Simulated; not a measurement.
# NiO2 monolayer: which magnetic order is lowest

Aim: find out whether NiO2 monolayer carries moments, and which collinear order costs least.

Program: an electronic-structure code. Level of theory: r²SCAN with U = 2.4 eV on Ni d; plane-wave spin-polarised DFT, collinear, PAW, relaxation of atoms; PAW set soft_1. Results are calculated unless marked as measured.

## (1) Set-up

The cell holds 3 atoms: 1 Ni and 2 O. Cell: a = 2.815 Å, b = 2.814 Å, c = 17.091 Å, α = 90.0°, β = 90.0°, γ = 120.0°. It derives from NiO2. one layer cut from the bulk crystal, unrelaxed, 15 A of vacuum. Vacuum lies along c.

## (2) Coarse relaxation

The atoms that the input leaves free are moved downhill until their forces fall under the threshold; the cell stays fixed.

input.yaml

```yaml
crystal:
  lattice:
    - [2.814635, 0.0, 0.0]
    - [-1.406782, 2.437237, 0.0]
    - [0.0, 0.0, 17.090691]
  atoms:
    - { symbol: Ni, position: [0.0, 0.0, 0.5], spin: 2.0 }
    - { symbol: O, position: [0.676312, 0.338156, 0.561165] }
    - { symbol: O, position: [0.323688, 0.661844, 0.438835] }
magnetization:
  spin_polarized: true
kpoints:
  mp_grid: { grid: [8, 8, 1] }
hamiltonian:
  xc: r2scan
  hubbard:
    sites: [{ species: Ni, l: d, u_eff: 2.4 }]
    projectors: ortho-atomic
  pseudopotentials: { kind: paw, paw: { folder: soft_1 } }
scf:
  occupations: { method: fermi_dirac, width: 0.1 }
  lower_state_search: "off"
relax:
  adjacent_minimum: "off"
  f_tol: 0.05
  max_steps: 40
```

Command:

```sh
> dft run input.yaml --threads 4 --pin off --max-ram 8192MiB --backend cpu --events-out ev --progress --plain --runs-dir out
```

Numbers of over 12 decimals in the logs are rounded to 6 here.

What it wrote:

```text
Engine: dft, aarch64-unknown-linux-gnu
Pseudopotentials: kind: paw
Pseudopotential: Ni, paw, valence charge 18, recommended cutoff 500 eV (meta_gga), soft_1/Ni.paw
Pseudopotential: O, paw, valence charge 6, recommended cutoff 500 eV (meta_gga), soft_1/O.paw
Functional definition: r2SCAN
  parameter k0 = 0.174
  parameter k1 = 0.065
  parameter a1 = 4.9479
  exchange = r2scan_x(k0 = k0, k1 = k1, a1 = a1)
  correlation = r2scan_c
Crystal: 3 atoms, lattice volume = 117.241 Å³
Basis set: ecut = 500 eV, 2979 PW (Γ), exchange–correlation on 96×96×500 points (64 copies of the dense FFT grid, shifted against one another)
Bands: 20, of which v1, the nominal top of the filled ones, is band 15 counted from 1 (14 counted from 0)
Symmetry: 4 space group operations
Space group: C2/m (ITA 12), of the structure as read, at distance tolerance 4.9e-5 Å
Magnetic group: BNS 12.58 (UNI 65), of the structure as read, at distance tolerance 4.9e-5 Å
k-points: 21 of 64
Non-local potential: Ni, projectors of the file, l = 0: 3, l = 1: 2, l = 2: 3, l = 3: 1
Non-local potential: O, projectors of the file, l = 0: 2, l = 1: 2, l = 2: 1
PAW form: soft (Blöchl's): semilocal exchange-correlation on the pseudo side does not see the compensation charge
PAW frozen core: Ni, regenerated for the run's functional (the file was generated under x = pbe(κ = 0.804, μ = 0.219515), c = pbe(β = 0.066725))
PAW frozen core: O, regenerated for the run's functional (the file was generated under x = pbe(κ = 0.804, μ = 0.219515), c = pbe(β = 0.066725))
PAW one-centre angular grid: Ni, 590 points (default); XC on 160 Gauss nodes
PAW one-centre angular grid: O, 302 points (default); XC on 160 Gauss nodes
Initial density: superposition of atomic densities (neutral atoms: chi_scale 0, normalization atom)
Starting moments: Σ|m| = 2 μB on 1 of 3 sites
Initial wavefunctions: pseudopotential atomic-orbital guess
Functional: x = r2scan, c = r2scan; τ floored in thin density (d = 2e-4 eV/Å³)
SCF iter   1: F=-6963.287900 eV  HF=-6977.690847 eV  |F-HF|=1.44e1  |Δ(HF+E_count)|=         —  Δρ=9.31e-2 (↑5.09e-2 ↓9.31e-2)  dr2=1.76e1  dr2_τ=1.72e-1  dr2_m=1.68e0  M=2.919 μB ∫|m|=2.920 μB  β_m=0.30  ethr=3.10e-3  ⟨swp⟩=7.0  Hψ=4770  notcnv=0
preconditioner: auto → none  [metal: Δε(μ)=0.009 eV  Ē_g=13.931 eV  σ=0.100 eV  W_gap=0.02  n_scr=10 (ndim 8)  ℏωp=16.1 eV  f_vac=0.715  D(μ)=5.28/eV (n_scr^D=56)  sad-step TF]
SCF iter   2: F=-6967.703940 eV  HF=-6977.754288 eV  |F-HF|=1.01e1  |Δ(HF+E_count)|=   6.34e-2  Δρ=1.24e-1 (↑3.58e-2 ↓1.24e-1)  dr2=1.16e1  dr2_τ=1.95e-1  dr2_m=4.84e0  M=0.192 μB ∫|m|=1.052 μB  β_m=0.30  ethr=3.10e-3  ⟨swp⟩=4.0  Hψ=2659  notcnv=0  κ⁻¹=1.0e0(r=1)
SCF iter   3: F=-6977.780697 eV  HF=-6976.823321 eV  |F-HF|=9.57e-1  |Δ(HF+E_count)|=   9.31e-1  Δρ=5.63e-2 (↑4.88e-2 ↓5.63e-2)  dr2=1.76e-1  dr2_τ=4.25e-2  dr2_m=2.79e0  M=0.496 μB ∫|m|=1.410 μB  β_m=0.39  ethr=3.10e-3  ⟨swp⟩=2.8  Hψ=2249  notcnv=0
Mixer restart at iter 3: flushing history
spin-set hold released at iteration 3 (the charge has settled, or the pull on large starting moments outlasts its swing): the magnetisation degrees of freedom join the quasi-Newton model from the next iteration; the mixer history was flushed
SCF iter   4: F=-6978.151658 eV  HF=-6977.403321 eV  |F-HF|=7.48e-1  |Δ(HF+E_count)|=   5.80e-1  Δρ=4.45e-2 (↑4.39e-2 ↓4.45e-2)  dr2=1.01e-1  dr2_τ=2.66e-2  dr2_m=1.97e0  M=0.129 μB ∫|m|=1.358 μB  β_m=0.30  ethr=5.87e-4  ⟨swp⟩=2.1  Hψ=1705  notcnv=0  κ⁻¹=1.0e0(r=1)
SCF iter   5: F=-6978.309247 eV  HF=-6978.219056 eV  |F-HF|=9.02e-2  |Δ(HF+E_count)|=   8.16e-1  Δρ=8.07e-3 (↑8.07e-3 ↓7.79e-3)  dr2=5.64e-3  dr2_τ=8.24e-3  dr2_m=6.55e-2  M=0.000 μB ∫|m|=1.197 μB  β_m=0.30  ethr=3.35e-4  ⟨swp⟩=3.0  Hψ=2033  notcnv=0  κ⁻¹=2.5e-2(r=2)
[...]
SCF iter  23: F=-6978.350242 eV  HF=-6978.350241 eV  |F-HF|=2.21e-8  |Δ(HF+E_count)|=   2.38e-7  Δρ=3.75e-6 (↑3.66e-6 ↓3.75e-6)  dr2=2.20e-9  dr2_τ=2.96e-10  dr2_m=1.32e-8  M=-0.000 μB ∫|m|=0.000 μB  ethr=6.80e-11  ⟨swp⟩=1.0  Hψ=3153  notcnv=0
WARN: the starting moments were not kept: the SCF closed with an absolute magnetisation of 4.1e-4 μB, where they sum to 2 μB in size (1 site). That is at most 0.1 of that sum. Measured as dr2_m measures the in/out step, that magnetisation stands 1.5e-7 eV from none, at or under the dr2_threshold of 6.3e-5 eV: it is no larger than a step whose dr2_m would equal this threshold. The system may hold no moment; this SCF s [...]
SCF 1 converged in 23 iterations: F = -6978.350242 eV  dr2 = 2.20e-9
[...]
relax step   1: F+E_penalty+E_count = -6978.35024151 eV  Δ(F+E_penalty+E_count) = +0.000e0 eV  max|allowed force component| = 2.089e0 eV/Å  Δτ_max = 0.0000 Å  (23 SCF iters, dr2 threshold 6.25e-5 eV, accepted)
[...]
relax step   2: F+E_penalty+E_count = -6978.55856786 eV  Δ(F+E_penalty+E_count) = -2.083e-1 eV  max|allowed force component| = 1.011e0 eV/Å  Δτ_max = 0.0660 Å  (7 SCF iters, dr2 threshold 1.00e-4 eV, accepted)
[...]
relax step   4: F+E_penalty+E_count = -6978.61627847 eV  Δ(F+E_penalty+E_count) = -2.890e-3 eV  max|allowed force component| = 3.539e-3 eV/Å  Δτ_max = 0.0120 Å  (7 SCF iters, dr2 threshold 3.52e-6 eV, accepted)
[...]
relax step   5: F+E_penalty+E_count = -6978.61627848 eV  Δ(F+E_penalty+E_count) = -1.696e-8 eV  max|allowed force component| = 3.494e-3 eV/Å  Δτ_max = 0.0000 Å  (10 SCF iters, accepted)
[...]
the starting moments were not kept: the SCF closed with an absolute magnetisation of 3.0e-5 μB, where they sum to 2 μB in size (1 site). That is at most 0.1 of that sum. Measured as dr2_m measures the in/out step, that magnetisation stands 8.4e-10 eV from none, at or under the dr2_threshold of 1.0e-7 eV: it is no larger than a step whose dr2_m would equal this threshold.
SCF 6 converged in 2 iterations: F = -6978.616278 eV  dr2 = 2.10e-12
SCF converged after 2 iterations
Stability not checked: this state was not tested for a lower state beside it, because the mixer in use, unlike msr1, does not test its closes by its own steps (another_mixer; see scf.mixing.algorithm and scf.lower_state_search)
Magnetization: -0.0000 μB (15.0000 up, 15.0000 down)
Absolute magnetization: 0.0000 μB (∫|ρ↑−ρ↓|, with the PAW one-centre terms)
Spin contamination: 0.0000 ħ² per cell (⟨S²⟩ above its minimum at these occupations)
Per-site moments (μB) at R_I (Å): [(-1.424874006980896e-5, 0.771573), (6.888978512335143e-6, 0.771573), (6.8889785123970175e-6, 0.771573)]
Free energy (F): -6978.616278 eV
Harris-Foulkes:  -6978.616278 eV  (|F-HF|=3.64e-11)
Internal energy: -6978.616245 eV  (E = F + TS)
E sigma→0 (E₀):  -6978.616262 eV
Entropy (-TS):   -0.000034 eV (-0.011 meV/atom)
Fermi energy:    -3.945512 eV
--- Per-component energies (eV) ---
  E_band       = -884.454250
  E_kinetic    = 669.225951
  E_local      = -28482.949159  (includes V_loc(G=0)·N_el)
  E_nonlocal   = -15.432720
  E_hartree    = 13993.104855
  E_xc         = -249.880618
  E_vxc        = -363.612733  (∫ρ·V_xc dr)
  E_hubbard    = 1.220090  (on-site DFT+U / exact-exchange correction)
  E_vhub       = -7.489907  (the Hubbard potential's part of the band-sum identity)
  E_paw        = -1985.361788  (= ΣΔE_a)
  E_vpaw       = -694.373710  (= ΣTr[D̂ρ^β])
  E_aug_tail   = 0.001014  (compensation charges beyond the density's cutoff)
  E_vtau       = 23.967194  (kinetic-family band-sum trace: ∫τ·v_τ [+ j·A + Jᵃ·Aᵃ] dr)
  E_ewald      = 9091.820079
  E_core_change = -0.363950  (= ΣΔE_core)
  E_smearing   = -0.000034  (= −TS)
  E_closure    = 0.000000  (closes the sum)
  Σ components = -6978.616278   (vs F -6978.616278, Δ=0.00e0)
--- Forces (eV/Å), atoms counted from 1 ---
  atom   1  Ni     0.00000000     0.00000000     0.00000000
  atom   2  O      0.00349384     0.00201666    -0.00239367
  atom   3  O     -0.00349384    -0.00201666     0.00239367
  max |Σ_I F_I| component: 4.34e-19 eV/Å
Occupation matrices written to <dir>
--- Relaxed structure (5 steps of the walk, 5 accepted, 0 SCFs on fresh bases) ---
  F+E_penalty+E_count = -6978.61627848 eV   max|allowed force component| = 3.494e-3 eV/Å
  atoms:
    - { symbol: Ni, position: [0, -1.1862638603942745e-19, 0.500000] }
    - { symbol: O, position: [0.666531, 0.333265, 0.554221] }
    - { symbol: O, position: [0.333469, 0.666735, 0.445779] }
```

The job ended after 74 s (4 threads of Arm Neoverse N1, shared host; peak memory 0.8 GiB; 4.8 min of CPU time).

Relaxation path:

```
step  energy less that of the first step (eV)  largest force component (eV/Å)
   1                                   0.0000                          2.0888
   2                                  -0.2083                          1.0113
   3                                  -0.2631                          0.2374
   4                                  -0.2660                          0.0035
   5                                  -0.2660                          0.0035
```

The run keeps the 4 symmetry operations that it works with, so distortions that break them were not tested.

The atoms that moved most (Å):

```
atom      dx      dy      dz  length
  O2  -0.021  -0.012  -0.119   0.121
  O3   0.021   0.012   0.119   0.121
```

Final coordinates:

```
Ni O
1.0
     2.81464    0.00000    0.00000
    -1.40678    2.43724    0.00000
     0.00000    0.00000   17.09069
Ni O
1 2
Direct
  0.00000 0.00000 0.50000
  0.66653 0.33327 0.55422
  0.33347 0.66673 0.44578
```

The relaxation ends 89 meV an atom lower, with a largest force component of 0.0035 eV/Å.

## (3) Relaxation

The relaxation goes on from the geometry reached so far.

input.yaml, the sections that differ from step 2:

```yaml
crystal:
  lattice:
    - [2.81463536, -2.1e-07, 0.0]
    - [-1.40678236, 2.43723679, 0.0]
    - [0.0, 0.0, 17.090691]
  atoms:
    - { symbol: Ni, position: [0.0, 0.0, 0.5], spin: 2.0 }
    - { symbol: O, position: [0.6665308, 0.3332654, 0.5542207] }
    - { symbol: O, position: [0.3334692, 0.6667346, 0.4457793] }
kpoints:
  mp_grid: { grid: [12, 12, 1] }
relax:
  adjacent_minimum: "off"
  f_tol: 0.01
  max_steps: 60
# magnetization, hamiltonian, scf: as in step 2
```

What it wrote:

```text
[...]
Crystal: 3 atoms, lattice volume = 117.241 Å³
Basis set: ecut = 500 eV, 2979 PW (Γ), exchange–correlation on 96×96×500 points (64 copies of the dense FFT grid, shifted against one another)
Bands: 20, of which v1, the nominal top of the filled ones, is band 15 counted from 1 (14 counted from 0)
Symmetry: 4 space group operations
[...]
k-points: 43 of 144
[...]
Starting moments: Σ|m| = 2 μB on 1 of 3 sites
[...]
SCF iter   1: F=-6967.786040 eV  HF=-6977.807786 eV  |F-HF|=1.00e1  |Δ(HF+E_count)|=         —  Δρ=6.12e-2 (↑5.42e-2 ↓6.12e-2)  dr2=1.28e1  dr2_τ=1.50e-1  dr2_m=1.39e-1  M=2.104 μB ∫|m|=2.113 μB  β_m=0.30  ethr=3.10e-3  ⟨swp⟩=6.9  Hψ=9863  notcnv=0
[...]
SCF iter  23: F=-6978.616444 eV  HF=-6978.616444 eV  |F-HF|=2.73e-12  |Δ(HF+E_count)|=   6.90e-9  Δρ=2.48e-7 (↑2.48e-7 ↓1.88e-7)  dr2=2.24e-11  dr2_τ=1.73e-12  dr2_m=4.18e-11  M=-0.000 μB ∫|m|=0.000 μB  ethr=1.13e-12  ⟨swp⟩=1.0  Hψ=6402  notcnv=0
[...]
SCF 1 converged in 23 iterations: F = -6978.616444 eV  dr2 = 2.24e-11
[...]
relax step   1: F+E_penalty+E_count = -6978.61644388 eV  Δ(F+E_penalty+E_count) = +0.000e0 eV  max|allowed force component| = 3.495e-3 eV/Å  Δτ_max = 0.0000 Å  (23 SCF iters, dr2 threshold 2.50e-6 eV, accepted)
[...]
SCF 2 converged in 2 iterations: F = -6978.616444 eV  dr2 = 1.26e-11
relax step   2: F+E_penalty+E_count = -6978.61644388 eV  Δ(F+E_penalty+E_count) = -6.366e-12 eV  max|allowed force component| = 3.495e-3 eV/Å  Δτ_max = 0.0000 Å  (2 SCF iters, accepted)
[...]
SCF 3 converged in 2 iterations: F = -6978.616444 eV  dr2 = 3.03e-11
SCF converged after 2 iterations
[...]
Magnetization: -0.0000 μB (15.0000 up, 15.0000 down)
Absolute magnetization: 0.0000 μB (∫|ρ↑−ρ↓|, with the PAW one-centre terms)
[...]
Per-site moments (μB) at R_I (Å): [(9.193018274574898e-7, 0.771573), (9.648907950328214e-8, 0.771573), (9.648907950786851e-8, 0.771573)]
Free energy (F): -6978.616444 eV
[...]
Internal energy: -6978.616411 eV  (E = F + TS)
E sigma→0 (E₀):  -6978.616427 eV
Entropy (-TS):   -0.000033 eV (-0.011 meV/atom)
Fermi energy:    -3.939965 eV
[...]
--- Forces (eV/Å), atoms counted from 1 ---
  atom   1  Ni     0.00000000     0.00000000     0.00000000
  atom   2  O      0.00349496     0.00201730    -0.00255852
  atom   3  O     -0.00349496    -0.00201730     0.00255852
  max |Σ_I F_I| component: 4.34e-19 eV/Å
Occupation matrices written to <dir>
--- Relaxed structure (2 steps of the walk, 2 accepted, 0 SCFs on fresh bases) ---
  F+E_penalty+E_count = -6978.61644388 eV   max|allowed force component| = 3.495e-3 eV/Å
  atoms:
    - { symbol: Ni, position: [0.0, 0.0, 0.500000] }
    - { symbol: O, position: [0.6665308, 0.333265, 0.5542207] }
    - { symbol: O, position: [0.333469, 0.6667346, 0.4457793] }
```

It took 57 s on 4 threads; peak memory 0.9 GiB; 3.7 min of CPU time.

Hardly anything moved in the relaxation; the energy changed by under 0.2 meV an atom.

## (4) Run 1 (ferro +)

The first start has every moment pointing the same way.

input.yaml, as its differences from that of step 3:

```diff
@@ -21,6 +21,6 @@
   occupations: { method: fermi_dirac, width: 0.1 }
-  lower_state_search: "off"
-relax:
-  adjacent_minimum: "off"
-  f_tol: 0.01
-  max_steps: 60
+checkpoint:
+  write: ground.run
+  compress: false
+  write_wavefunctions: false
+  write_every: 100000
```

What it wrote:

```text
[...]
Crystal: 3 atoms, lattice volume = 117.241 Å³
Basis set: ecut = 500 eV, 2979 PW (Γ), exchange–correlation on 96×96×500 points (64 copies of the dense FFT grid, shifted against one another)
Bands: 20, of which v1, the nominal top of the filled ones, is band 15 counted from 1 (14 counted from 0)
Symmetry: 4 space group operations
[...]
k-points: 43 of 144
[...]
Starting moments: Σ|m| = 2 μB on 1 of 3 sites
[...]
SCF iter   1: F=—  HF=-6977.732185 eV  |F-HF|=—  |Δ(HF+E_count)|=         —  Δρ=5.66e-2 (↑5.44e-2 ↓5.66e-2)  dr2=1.19e1  dr2_τ=1.51e-1  dr2_m=6.75e-2  M=1.926 μB ∫|m|=1.942 μB  β_m=1.00  ethr=3.10e-3  ⟨swp⟩=6.9  Hψ=9551  notcnv=0
[...]
SCF iter   7: F=—  HF=-6978.512479 eV  |F-HF|=—  |Δ(HF+E_count)|=   5.67e-2  Δρ=1.53e-2 (↑1.53e-2 ↓1.49e-2)  dr2=4.81e-4  dr2_τ=3.66e-3  dr2_m=2.45e-1  M=0.000 μB ∫|m|=0.874 μB  β_m=0.30  ethr=1.92e-6  ⟨swp⟩=2.6  Hψ=3785  notcnv=0  defer=1
[...]
spin-set hold released at iteration 7 (site moments contracting): the magnetisation degrees of freedom join the quasi-Newton model from the next iteration; the mixer history was flushed
SCF iter   8: F=—  HF=-6978.543566 eV  |F-HF|=—  |Δ(HF+E_count)|=   3.11e-2  Δρ=1.19e-2 (↑1.15e-2 ↓1.19e-2)  dr2=9.86e-5  dr2_τ=2.19e-3  dr2_m=1.47e-1  M=0.000 μB ∫|m|=0.837 μB  β_m=0.30  ethr=1.60e-6  ⟨swp⟩=2.4  Hψ=3517  notcnv=0  defer=1  κ⁻¹=1.0e0(r=1)
[...]
SCF iter  23: F=-6978.616444 eV  HF=-6978.616444 eV  |F-HF|=9.09e-13  |Δ(HF+E_count)|=  2.26e-10  Δρ=9.97e-8 (↑9.62e-8 ↓9.97e-8)  dr2=6.07e-12  dr2_τ=2.08e-13  dr2_m=7.26e-12  M=-0.000 μB ∫|m|=0.000 μB  ethr=1.00e-12  ⟨swp⟩=1.1  Hψ=5533  notcnv=0
SCF 1 converged in 23 iterations: F = -6978.616444 eV  dr2 = 6.07e-12
[...]
Symmetry: 1 space group operations
k-points: 74 of 144 (time reversal used)
SCF iter   1: F=-6967.780953 eV  HF=-6977.807272 eV  |F-HF|=1.00e1  |Δ(HF+E_count)|=         —  Δρ=6.12e-2 (↑5.42e-2 ↓6.12e-2)  dr2=1.28e1  dr2_τ=1.50e-1  dr2_m=1.39e-1  M=2.104 μB ∫|m|=2.113 μB  β_m=1.00  ethr=3.10e-3  ⟨swp⟩=6.8  Hψ=16920  notcnv=0
[...]
SCF iter  15: F=-6978.616270 eV  HF=-6978.616298 eV  |F-HF|=2.79e-5  |Δ(HF+E_count)|=   8.13e-4  Δρ=3.27e-4 (↑3.27e-4 ↓2.63e-4)  dr2=1.76e-4  dr2_τ=1.78e-6  dr2_m=4.58e-5  M=0.000 μB ∫|m|=0.028 μB  β_m=0.30  ethr=3.48e-8  ⟨swp⟩=4.2  Hψ=8565  notcnv=0  κ⁻¹=1.3e-4(r=8)
an SCF from ferromagnetic starting moments (2.00, 0.00, 0.00 Bohr magnetons, atom by atom) was given up at its iteration 15, 0.17 meV above the state that the run had reached, since its moments had collapsed: that state stands; the SCF set out from the atoms and, under a Hubbard term, can stand on another filling of the shells than the run's state, so that by this SCF it is not known whether that order lies lower
[...]
this state was not tested for a lower state beside it, because the mixer in use, unlike msr1, does not test its closes by its own steps (another_mixer; see scf.mixing.algorithm and scf.lower_state_search)
SCF converged after 23 iterations
Magnetization: -0.0000 μB (15.0000 up, 15.0000 down)
Absolute magnetization: 0.0000 μB (∫|ρ↑−ρ↓|, with the PAW one-centre terms)
[...]
Per-site moments (μB) at R_I (Å): [(-7.323647681090222e-6, 0.771573), (3.468881273483847e-6, 0.771573), (3.4688812734576257e-6, 0.771573)]
Free energy (F): -6978.616444 eV
[...]
Internal energy: -6978.616411 eV  (E = F + TS)
E sigma→0 (E₀):  -6978.616427 eV
Entropy (-TS):   -0.000033 eV (-0.011 meV/atom)
Fermi energy:    -3.939967 eV
[...]
Occupation matrices written to <dir>
```

Wall time 84 s (4 threads); peak memory 0.92 GiB; 5.5 min of CPU time.

The site moment vanishes on all atoms.

The run ends non-magnetic by the rule used here (no moment over 0.15 μB; the largest is 0.000).

(Continued in part 2 of 2.)

[Logs and program files are shortened in this print: banners, set-up blocks, solver, clock and traceback lines can be left out without a mark of their own.]

[Logs are printed without paths, hosts, clocks, repeated set-up lines and the standing remarks that a program may print on its own settings, such as how far it seeks lower states.]

[Hosts, paths, dates, database ids (printed as entryN), source tags and the programs' standing remarks are cut or masked in the printed files.]

[Where a cell is said to come from a database of computed structures, the database is the Materials Project.]
